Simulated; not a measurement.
# Scatterers in a linear Se chain

Which defect blocks the current most, and in which spin?

Method: DFT PBE, plane waves, PAW; relaxation of a chain's period, in the first sound run; inputs show where later runs differ.

## (1) The structure

The cell holds 1 atom: 1 Se. Its edges and angles: a = 7.500 Å, b = 7.500 Å, c = 2.232 Å, α = 90.0°, β = 90.0°, γ = 90.0°. Vacuum lies along a and b. The structure's axis is c.

## (2) Relaxing the period

Band widths follow the bond lengths, so the chain is relaxed first. The atoms and the third cell vector are free; the box across stays fixed as vacuum. Moments are seeded so that a magnetic state can form if it lies lower. A Fermi-Dirac smearing is set since the result may be a metal. The pressure printed is a third of the stress's trace over the whole box, vacuum included; only the stress along the axis is relaxed.

input.yaml reads:

```yaml
crystal:
  lattice:
    - [7.5, 0.0, 0.0]
    - [0.0, 7.5, 0.0]
    - [0.0, 0.0, 2.232]
  atoms:
    - { symbol: Se, position: [0.5, 0.5, 0.0], spin: 0.3 }
magnetization:
  spin_polarized: true
kpoints:
  mp_grid: { grid: [1, 1, 36] }
scf:
  occupations: { method: fermi_dirac, width: 0.05 }
hamiltonian:
  xc: pbe
relax:
  cell: { fix: [a, b, alpha, beta, gamma] }
  max_steps: 60
```

Command:

```console
> dft run input.yaml --threads 4 --pin off --max-ram 8192MiB --backend cpu --events-out ev --progress --plain --runs-dir out
```

Numbers of over 12 decimals in the logs are rounded to 6 here.

What it wrote:

```text
Engine: dft, aarch64-unknown-linux-gnu
Pseudopotentials: kind: paw
Pseudopotential: Se, paw, valence charge 16, recommended cutoff 420 eV (normal), Se.paw
Functional definition: PBE
  parameter kappa = 0.804
  parameter beta = 0.066725
  exchange = pbe_x(kappa = kappa, mu = beta*pi^2/3)
  correlation = pbe_c(beta = beta)
Crystal: 1 atoms, lattice volume = 125.550 Å³
Basis set: ecut = 420 eV, 2463 PW (Γ), exchange–correlation on 108×108×30 points (8 copies of the dense FFT grid, shifted against one another)
Bands: 13, of which v1, the nominal top of the filled ones, is band 8 counted from 1 (7 counted from 0)
Symmetry: 16 space group operations
Space group: P4/mmm (ITA 123), of the structure as read, at distance tolerance 5.0e-5 Å
Magnetic group: BNS 123.339 (UNI 999), of the structure as read, at distance tolerance 5.0e-5 Å
k-points: 19 of 36
Non-local potential: Se, projectors of the file, l = 0: 2, l = 1: 2, l = 2: 3, l = 3: 1
PAW form: soft (Blöchl's): semilocal exchange-correlation on the pseudo side does not see the compensation charge
PAW one-centre angular grid: Se, 590 points (default); XC on 64 Gauss nodes
Initial density: superposition of atomic densities (neutral atoms: chi_scale 0, normalization atom)
Starting moments: Σ|m| = 0.3 μB on 1 of 1 site
Initial wavefunctions: pseudopotential atomic-orbital guess
Functional: x = pbe(κ = 0.804, μ = 0.219515), c = pbe(β = 0.066725)
iter 1 solved again at ethr=1.42e-4 eV; its pass at ethr=3.10e-3 eV (dr2=2.27e-2 eV) is discarded
SCF iter   1: F=—  HF=-5468.341502 eV  |F-HF|=—  |Δ(HF+E_count)|=         —  Δρ=1.10e-2 (↑1.10e-2 ↓1.05e-2)  dr2=2.30e-2  dr2_m=1.29e-1  M=0.040 μB ∫|m|=0.041 μB  β_m=0.30  ethr=1.42e-4  ⟨swp⟩=1.1  Hψ=3789  notcnv=0
preconditioner: auto → Resta (q_TF=auto, 1.935 Å⁻¹)  ε∞=1.4  [insulator: Δε(μ)=0.285 eV  Ē_g=11.401 eV  σ=0.050 eV  W_gap=0.57  n_scr=20 (ndim 8)  ℏωp=7.5 eV  f_vac=0.711  D(μ)=0.71/eV (n_scr^D=4)  ε∞_Penn≈1.4  vacuum switching on, ρ_ref=9.4e-3 e/Å³]
spin=Collinear: Resta preconditioning applied to the charge; magnetization (m = ρ↑ − ρ↓) channel mixes plain (no charge-response kernel on spin).
SCF iter   2: F=—  HF=-5468.345671 eV  |F-HF|=—  |Δ(HF+E_count)|=   4.17e-3  Δρ=7.74e-3 (↑7.74e-3 ↓7.34e-3)  dr2=9.84e-3  dr2_m=6.34e-2  M=0.034 μB ∫|m|=0.035 μB  β_m=0.30  ethr=1.42e-4  ⟨swp⟩=2.3  Hψ=689  notcnv=0
SCF iter   3: F=—  HF=-5468.348801 eV  |F-HF|=—  |Δ(HF+E_count)|=   3.13e-3  Δρ=5.29e-3 (↑5.29e-3 ↓5.15e-3)  dr2=3.79e-4  dr2_m=3.12e-2  M=0.029 μB ∫|m|=0.030 μB  β_m=0.30  ethr=6.15e-5  ⟨swp⟩=2.1  Hψ=823  notcnv=0
SCF iter   4: F=—  HF=-5468.350590 eV  |F-HF|=—  |Δ(HF+E_count)|=   1.79e-3  Δρ=3.69e-3 (↑3.63e-3 ↓3.69e-3)  dr2=1.64e-5  dr2_m=1.54e-2  M=0.024 μB ∫|m|=0.025 μB  β_m=0.30  ethr=2.37e-6  ⟨swp⟩=2.0  Hψ=903  notcnv=0
SCF iter   5: F=—  HF=-5468.351556 eV  |F-HF|=—  |Δ(HF+E_count)|=   9.66e-4  Δρ=2.60e-3 (↑2.56e-3 ↓2.60e-3)  dr2=3.38e-6  dr2_m=7.64e-3  M=0.020 μB ∫|m|=0.021 μB  β_m=0.30  ethr=1.02e-7  ⟨swp⟩=2.0  Hψ=797  notcnv=0
SCF iter   6: F=—  HF=-5468.352068 eV  |F-HF|=—  |Δ(HF+E_count)|=   5.12e-4  Δρ=1.81e-3 (↑1.81e-3 ↓1.81e-3)  dr2=1.01e-7  dr2_m=3.78e-3  M=0.017 μB ∫|m|=0.018 μB  β_m=0.30  ethr=2.11e-8  ⟨swp⟩=2.0  Hψ=802  notcnv=0
SCF iter   7: F=—  HF=-5468.352343 eV  |F-HF|=—  |Δ(HF+E_count)|=   2.75e-4  Δρ=1.28e-3 (↑1.28e-3 ↓1.28e-3)  dr2=2.67e-8  dr2_m=1.88e-3  M=0.014 μB ∫|m|=0.015 μB  β_m=0.30  ethr=6.32e-10  ⟨swp⟩=2.8  Hψ=1058  notcnv=0
Mixer restart at iter 7: flushing history
spin-set hold released at iteration 7 (site moments contracting): the magnetisation degrees of freedom join the quasi-Newton model from the next iteration; the mixer history was flushed
SCF iter   8: F=—  HF=-5468.352493 eV  |F-HF|=—  |Δ(HF+E_count)|=   1.50e-4  Δρ=9.03e-4 (↑9.03e-4 ↓9.03e-4)  dr2=1.48e-8  dr2_m=9.39e-4  M=0.012 μB ∫|m|=0.013 μB  β_m=0.65  ethr=1.67e-10  ⟨swp⟩=3.0  Hψ=915  notcnv=0
SCF iter   9: F=—  HF=-5468.352688 eV  |F-HF|=—  |Δ(HF+E_count)|=   1.96e-4  Δρ=7.21e-5 (↑7.21e-5 ↓7.18e-5)  dr2=1.33e-9  dr2_m=5.97e-6  M=0.004 μB ∫|m|=0.004 μB  β_m=0.82  ethr=9.25e-11  ⟨swp⟩=4.1  Hψ=1152  notcnv=0
SCF iter  10: F=—  HF=-5468.352700 eV  |F-HF|=—  |Δ(HF+E_count)|=   1.19e-5  Δρ=3.83e-5 (↑3.82e-5 ↓3.83e-5)  dr2=3.52e-10  dr2_m=1.68e-6  M=0.002 μB ∫|m|=0.003 μB  β_m=0.91  ethr=8.34e-12  ⟨swp⟩=4.9  Hψ=1499  notcnv=0
SCF iter  11: F=—  HF=-5468.352704 eV  |F-HF|=—  |Δ(HF+E_count)|=   4.04e-6  Δρ=3.95e-6 (↑3.95e-6 ↓3.69e-6)  dr2=2.21e-9  dr2_m=1.65e-8  M=0.000 μB ∫|m|=0.000 μB  β_m=0.95  ethr=2.20e-12  ⟨swp⟩=4.9  Hψ=1525  notcnv=0
SCF iter  12: F=—  HF=-5468.352704 eV  |F-HF|=—  |Δ(HF+E_count)|=   4.55e-8  Δρ=7.86e-7 (↑6.07e-7 ↓7.86e-7)  dr2=1.52e-9  dr2_m=3.17e-10  M=0.000 μB ∫|m|=0.000 μB  β_m=0.77  ethr=2.20e-12  ⟨swp⟩=3.9  Hψ=1353  notcnv=0
SCF iter  13: F=-5468.352704 eV  HF=-5468.352704 eV  |F-HF|=1.73e-11  |Δ(HF+E_count)|=   2.87e-9  Δρ=8.59e-8 (↑8.59e-8 ↓8.38e-8)  dr2=1.05e-13  dr2_m=8.20e-12  M=0.000 μB ∫|m|=0.000 μB  ethr=2.20e-12  ⟨swp⟩=3.0  Hψ=1213  notcnv=0
WARN: the starting moments were not kept: the SCF closed with an absolute magnetisation of 1.8e-6 μB, where they sum to 0.3 μB in size (1 site). That is at most 0.1 of that sum. Measured as dr2_m measures the in/out step, that magnetisation stands 5.4e-13 eV from none, at or under the dr2_threshold of 1.0e-7 eV: it is no larger than a step whose dr2_m would equal this threshold. The system may hold no moment; this SC [...]
SCF 1 converged in 13 iterations: F = -5468.352704 eV  dr2 = 1.05e-13
  greatest PAW one-centre occupation: 1.000 electrons in one spin orbital (limit 2), on the Se atom at site 0 (counted from 0), in its partial waves of l = 2
relax step   1: F+E_penalty+E_count = -5468.35270443 eV  Δ(F+E_penalty+E_count) = +0.000e0 eV  max|allowed force component| = 0.000e0 eV/Å  Δτ_max = 0.0000 Å  P = +2.345 GPa  Ω = 125.550 Å³  fix = [a, b, alpha, beta, gamma]  reactions: a +0.080, b +0.080 GPa  (13 SCF iters, dr2 threshold 1.00e-7 eV, accepted)
Crystal: 1 atoms, lattice volume = 131.671 Å³
Basis set: ecut = 420 eV, 2551 PW (Γ), exchange–correlation on 108×108×30 points (8 copies of the dense FFT grid, shifted against one another)
Initial density: handed on by an earlier stage of this run
Starting moments: Σ|m| = 0.3 μB on 1 of 1 site; this step starts from the density that it was given
Initial wavefunctions: those handed on with the density
iter 1 solved again at ethr=6.16e-5 eV; its pass at ethr=3.10e-3 eV (dr2=9.85e-3 eV) is discarded
[...]
relax step   4: F+E_penalty+E_count = -5468.50462873 eV  Δ(F+E_penalty+E_count) = -4.583e-4 eV  max|allowed force component| = 0.000e0 eV/Å  Δτ_max = 0.0000 Å  P = +0.060 GPa  Ω = 133.420 Å³  energy of the carried Pulay correction = -1.373e-4 eV  fix = [a, b, alpha, beta, gamma]  reactions: a +0.084, b +0.084 GPa  (7 SCF iters, dr2 threshold 1.00e-7 eV, accepted)
Basis set: ecut = 420 eV, 2599 PW (Γ), exchange–correlation on 108×108×32 points (8 copies of the dense FFT grid, shifted against one another)
Initial wavefunctions: pseudopotential atomic-orbital guess (no wavefunctions were taken with the density)
iter 1 solved again at ethr=1.25e-7 eV; its pass at ethr=3.10e-3 eV (dr2=2.01e-5 eV) is discarded
SCF iter   1: F=—  HF=-5468.496063 eV  |F-HF|=—  |Δ(HF+E_count)|=         —  Δρ=2.17e-4 (↑2.17e-4 ↓2.17e-4)  dr2=5.47e-6  dr2_m=1.21e-12  M=-0.000 μB ∫|m|=0.000 μB  β_m=0.30  ethr=1.25e-7  ⟨swp⟩=3.1  Hψ=4238  notcnv=0
preconditioner: auto → Resta (q_TF=auto, 1.916 Å⁻¹)  ε∞=1.4  [insulator: Δε(μ)=0.352 eV  Ē_g=12.457 eV  σ=0.050 eV  W_gap=0.75  n_scr=20 (ndim 8)  ℏωp=7.9 eV  f_vac=0.719  D(μ)=0.87/eV (n_scr^D=4)  ε∞_Penn≈1.4  vacuum switching on, ρ_ref=1.1e-2 e/Å³]
spin=Collinear: Resta preconditioning applied to the charge; magnetization (m = ρ↑ − ρ↓) channel mixes plain (no charge-response kernel on spin).
SCF iter   2: F=—  HF=-5468.499957 eV  |F-HF|=—  |Δ(HF+E_count)|=   3.89e-3  Δρ=1.52e-4 (↑1.52e-4 ↓1.52e-4)  dr2=2.68e-6  dr2_m=8.71e-13  M=-0.000 μB ∫|m|=0.000 μB  β_m=0.62  ethr=3.42e-8  ⟨swp⟩=2.0  Hψ=794  notcnv=0
SCF iter   3: F=—  HF=-5468.504899 eV  |F-HF|=—  |Δ(HF+E_count)|=   4.94e-3  Δρ=1.11e-5 (↑1.11e-5 ↓1.11e-5)  dr2=2.52e-7  dr2_m=1.78e-13  M=-0.000 μB ∫|m|=0.000 μB  β_m=0.54  ethr=1.67e-8  ⟨swp⟩=2.0  Hψ=798  notcnv=0
SCF iter   4: F=—  HF=-5468.504932 eV  |F-HF|=—  |Δ(HF+E_count)|=   3.22e-5  Δρ=2.40e-6 (↑2.39e-6 ↓2.40e-6)  dr2=7.19e-8  dr2_m=1.23e-13  M=-0.000 μB ∫|m|=0.000 μB  β_m=0.70  ethr=1.58e-9  ⟨swp⟩=2.0  Hψ=610  notcnv=0
SCF iter   5: F=—  HF=-5468.504932 eV  |F-HF|=—  |Δ(HF+E_count)|=   2.68e-7  Δρ=8.56e-7 (↑8.48e-7 ↓8.56e-7)  dr2=9.97e-9  dr2_m=4.63e-14  M=-0.000 μB ∫|m|=0.000 μB  β_m=0.68  ethr=4.49e-10  ⟨swp⟩=1.8  Hψ=558  notcnv=0
SCF iter   6: F=—  HF=-5468.504932 eV  |F-HF|=—  |Δ(HF+E_count)|=   3.30e-8  Δρ=3.08e-7 (↑3.02e-7 ↓3.08e-7)  dr2=1.95e-9  dr2_m=2.08e-14  M=-0.000 μB ∫|m|=0.000 μB  β_m=0.84  ethr=6.23e-11  ⟨swp⟩=2.5  Hψ=756  notcnv=0
SCF iter   7: F=—  HF=-5468.504932 eV  |F-HF|=—  |Δ(HF+E_count)|=   2.40e-9  Δρ=4.68e-8 (↑4.49e-8 ↓4.68e-8)  dr2=5.36e-11  dr2_m=2.81e-15  M=-0.000 μB ∫|m|=0.000 μB  β_m=0.88  ethr=1.22e-11  ⟨swp⟩=1.9  Hψ=572  notcnv=0
SCF iter   8: F=—  HF=-5468.504712 eV  |F-HF|=—  |Δ(HF+E_count)|=   2.19e-4  Δρ=7.43e-7 (↑7.43e-7 ↓7.43e-7)  dr2=5.13e-9  dr2_m=5.13e-16  M=-0.000 μB ∫|m|=0.000 μB  β_m=0.88  ethr=1.00e-12  ⟨swp⟩=8.7  Hψ=2214  notcnv=0
SCF iter   9: F=—  HF=-5468.504712 eV  |F-HF|=—  |Δ(HF+E_count)|=  1.82e-11  Δρ=7.44e-7 (↑7.44e-7 ↓7.43e-7)  dr2=5.12e-9  dr2_m=5.92e-16  M=-0.000 μB ∫|m|=0.000 μB  β_m=0.57  ethr=1.00e-12  ⟨swp⟩=2.0  Hψ=630  notcnv=0
SCF iter  10: F=—  HF=-5468.504712 eV  |F-HF|=—  |Δ(HF+E_count)|=  3.15e-10  Δρ=7.19e-7 (↑7.19e-7 ↓7.18e-7)  dr2=4.89e-9  dr2_m=1.65e-16  M=-0.000 μB ∫|m|=0.000 μB  β_m=0.34  ethr=1.00e-12  ⟨swp⟩=1.0  Hψ=494  notcnv=0
SCF iter  11: F=—  HF=-5468.504712 eV  |F-HF|=—  |Δ(HF+E_count)|=  1.62e-10  Δρ=6.56e-7 (↑6.56e-7 ↓6.56e-7)  dr2=4.06e-9  dr2_m=1.07e-16  M=-0.000 μB ∫|m|=0.000 μB  β_m=0.21  ethr=1.00e-12  ⟨swp⟩=1.8  Hψ=558  notcnv=0
SCF iter  12: F=—  HF=-5468.504712 eV  |F-HF|=—  |Δ(HF+E_count)|=  8.03e-10  Δρ=4.61e-7 (↑4.61e-7 ↓4.61e-7)  dr2=1.95e-9  dr2_m=3.60e-17  M=-0.000 μB ∫|m|=0.000 μB  β_m=0.27  ethr=1.00e-12  ⟨swp⟩=2.0  Hψ=614  notcnv=0
SCF iter  13: F=—  HF=-5468.504712 eV  |F-HF|=—  |Δ(HF+E_count)|=  4.30e-10  Δρ=4.49e-7 (↑4.49e-7 ↓4.49e-7)  dr2=1.85e-9  dr2_m=1.86e-16  M=-0.000 μB ∫|m|=0.000 μB  β_m=0.26  ethr=1.00e-12  ⟨swp⟩=1.0  Hψ=494  notcnv=0
SCF iter  14: F=—  HF=-5468.504712 eV  |F-HF|=—  |Δ(HF+E_count)|=  2.55e-11  Δρ=3.46e-7 (↑3.46e-7 ↓3.46e-7)  dr2=1.08e-9  dr2_m=1.47e-16  M=-0.000 μB ∫|m|=0.000 μB  β_m=0.33  ethr=1.00e-12  ⟨swp⟩=2.0  Hψ=606  notcnv=0
SCF iter  15: F=-5468.504712 eV  HF=-5468.504712 eV  |F-HF|=1.63e-9  |Δ(HF+E_count)|=  2.68e-10  Δρ=4.20e-8 (↑4.20e-8 ↓4.18e-8)  dr2=1.79e-12  dr2_m=1.01e-16  M=-0.000 μB ∫|m|=0.000 μB  ethr=1.00e-12  ⟨swp⟩=4.1  Hψ=2026  notcnv=0
the starting moments were not kept: the SCF closed with an absolute magnetisation of 1.7e-8 μB, where they sum to 0.3 μB in size (1 site). That is at most 0.1 of that sum. Measured as dr2_m measures the in/out step, that magnetisation stands 7.4e-17 eV from none, at or under the dr2_threshold of 1.0e-11 eV: it is no larger than a step whose dr2_m would equal this threshold.
SCF 5 converged in 15 iterations: F = -5468.504712 eV  dr2 = 1.79e-12
relax step   5: F+E_penalty+E_count = -5468.50471249 eV  Δ(F+E_penalty+E_count) = -8.376e-5 eV  max|allowed force component| = 0.000e0 eV/Å  Δτ_max = 0.0000 Å  P = +0.059 GPa  Ω = 133.420 Å³  fix = [a, b, alpha, beta, gamma]  reactions: a +0.083, b +0.083 GPa  stress off target by 9.64e-3 GPa on what of the cell is left free  SCF on the basis re-selected at this cell (its energy is not comparable with the rows above)  (15 SCF iters)
basis re-selected at this cell: Δ(F+E_penalty+E_count) = -8.376e-5 eV, ΔP = -0.001 GPa vs the last step (what re-selecting the basis moved, of the pressure what is left beyond the Pulay correction that the steps carried, after the strain that the cell walked since its last selection, with what the two solves' SCF thresholds leave and, on support functions, any second-order correction that the steps lacked; it is no measure of the basis error at this ecutwfc). The dense FFT grid was sized anew with the basis: this SCF ran on 54×54×16 points, the steps before it on 54×54×15, so part of this shift can come from that change (see relax.cell in the input reference). [rest of the remark cut]
SCF converged after 15 iterations
Magnetization: -0.0000 μB (8.0000 up, 8.0000 down)
Absolute magnetization: 0.0000 μB (∫|ρ↑−ρ↓|, with the PAW one-centre terms)
Spin contamination: 0.0000 ħ² per cell (⟨S²⟩ above its minimum at these occupations)
Per-site moments (μB) at R_I (Å): [(-8.941432062133994e-9, 0.978410)]
Free energy (F): -5468.504712 eV
Harris-Foulkes:  -5468.504712 eV  (|F-HF|=1.63e-9)
Internal energy: -5468.497874 eV  (E = F + TS)
E sigma→0 (E₀):  -5468.501293 eV
Entropy (-TS):   -0.006838 eV (-6.838 meV/atom)
Fermi energy:    -2.923068 eV
--- Per-component energies (eV) ---
  E_band       = -562.214311
  E_kinetic    = 116.418486
  E_local      = -4890.307565  (includes V_loc(G=0)·N_el)
  E_nonlocal   = -594.395760
  E_hartree    = 2342.437339
  E_xc         = -102.773047
  E_vxc        = -96.163434  (∫ρ·V_xc dr)
  E_paw        = -1912.088961  (= ΣΔE_a)
  E_vpaw       = 217.359898  (= ΣTr[D̂ρ^β])
  E_aug_tail   = -0.000605  (compensation charges beyond the density's cutoff)
  E_ewald      = -427.787761
  E_smearing   = -0.006838  (= −TS)
  E_closure    = 0.000000  (closes the sum)
  Σ components = -5468.504712   (vs F -5468.504712, Δ=0.00e0)
--- Forces (eV/Å), atoms counted from 1 ---
  atom   1  Se     0.00000000     0.00000000     0.00000000
  max |Σ_I F_I| component: 5.05e-29 eV/Å
--- Stress (GPa, compression-positive) ---
        0.083127       0.000000       0.000000
        0.000000       0.083127       0.000000
        0.000000       0.000000       0.009642
  P = ⅓ Tr σ = 0.0586 GPa (0.586 kbar)
--- Relaxed structure (4 steps of the walk, 4 accepted, 1 SCFs on fresh bases) ---
  F+E_penalty+E_count = -5468.50471249 eV   max|allowed force component| = 0.000e0 eV/Å   (the final SCF, on the basis selected at the relaxed cell)
  cell:  # Å, volume = 133.4195 Å³
    - [7.5, 0.0, 0.0]
    - [0.0, 7.5, 0.0]
    - [0.0, 0.0, 2.371903]
  atoms:
    - { symbol: Se, position: [0.5, 0.5, 0.0] }
```

It took 7.5 s on 4 threads of Arm Neoverse V1, shared host; peak memory 0.37 GiB; 26 s of CPU time.

Relaxation path:

```csv
step,energy less that of the first step (eV),largest force component (eV/Å),pressure (GPa),volume (Å³)
1,0.0000,0.0000,2.34,125.55
2,-0.1456,0.0000,0.45,131.67
3,-0.1515,0.0000,0.16,132.95
4,-0.1519,0.0000,0.06,133.42
5*,-0.1520,0.0000,0.06,133.42
```

Relaxation steps marked * repeat the geometry before them on a plane-wave basis chosen anew for their cell, so energy and pressure can jump there.

| cell as run | before | after | change |
| --- | --- | --- | --- |
| c (Å) | 2.232 | 2.372 | +6.3 % |

The relaxed structure:

```
Se
1.0
     7.50000    0.00000    0.00000
     0.00000    7.50000    0.00000
     0.00000    0.00000    2.37190
Se
1
Direct
  0.50000 0.50000 0.00000
```

Numbers from this step:

```yaml
energy_at_zero_smearing: -5468.5013 eV
cell_length_along_the_wire: 2.372 Å
```

The cell's length comes to 2.372 Å with no moment.

(Part 1 of 4 ends here.)

[Logs are printed without paths, hosts, clocks, repeated set-up lines and the standing remarks that a program may print on its own settings, such as how far it seeks lower states.]

[Hosts, paths, dates, database ids (printed as entryN), source tags and the programs' standing remarks are cut or masked in the printed files.]
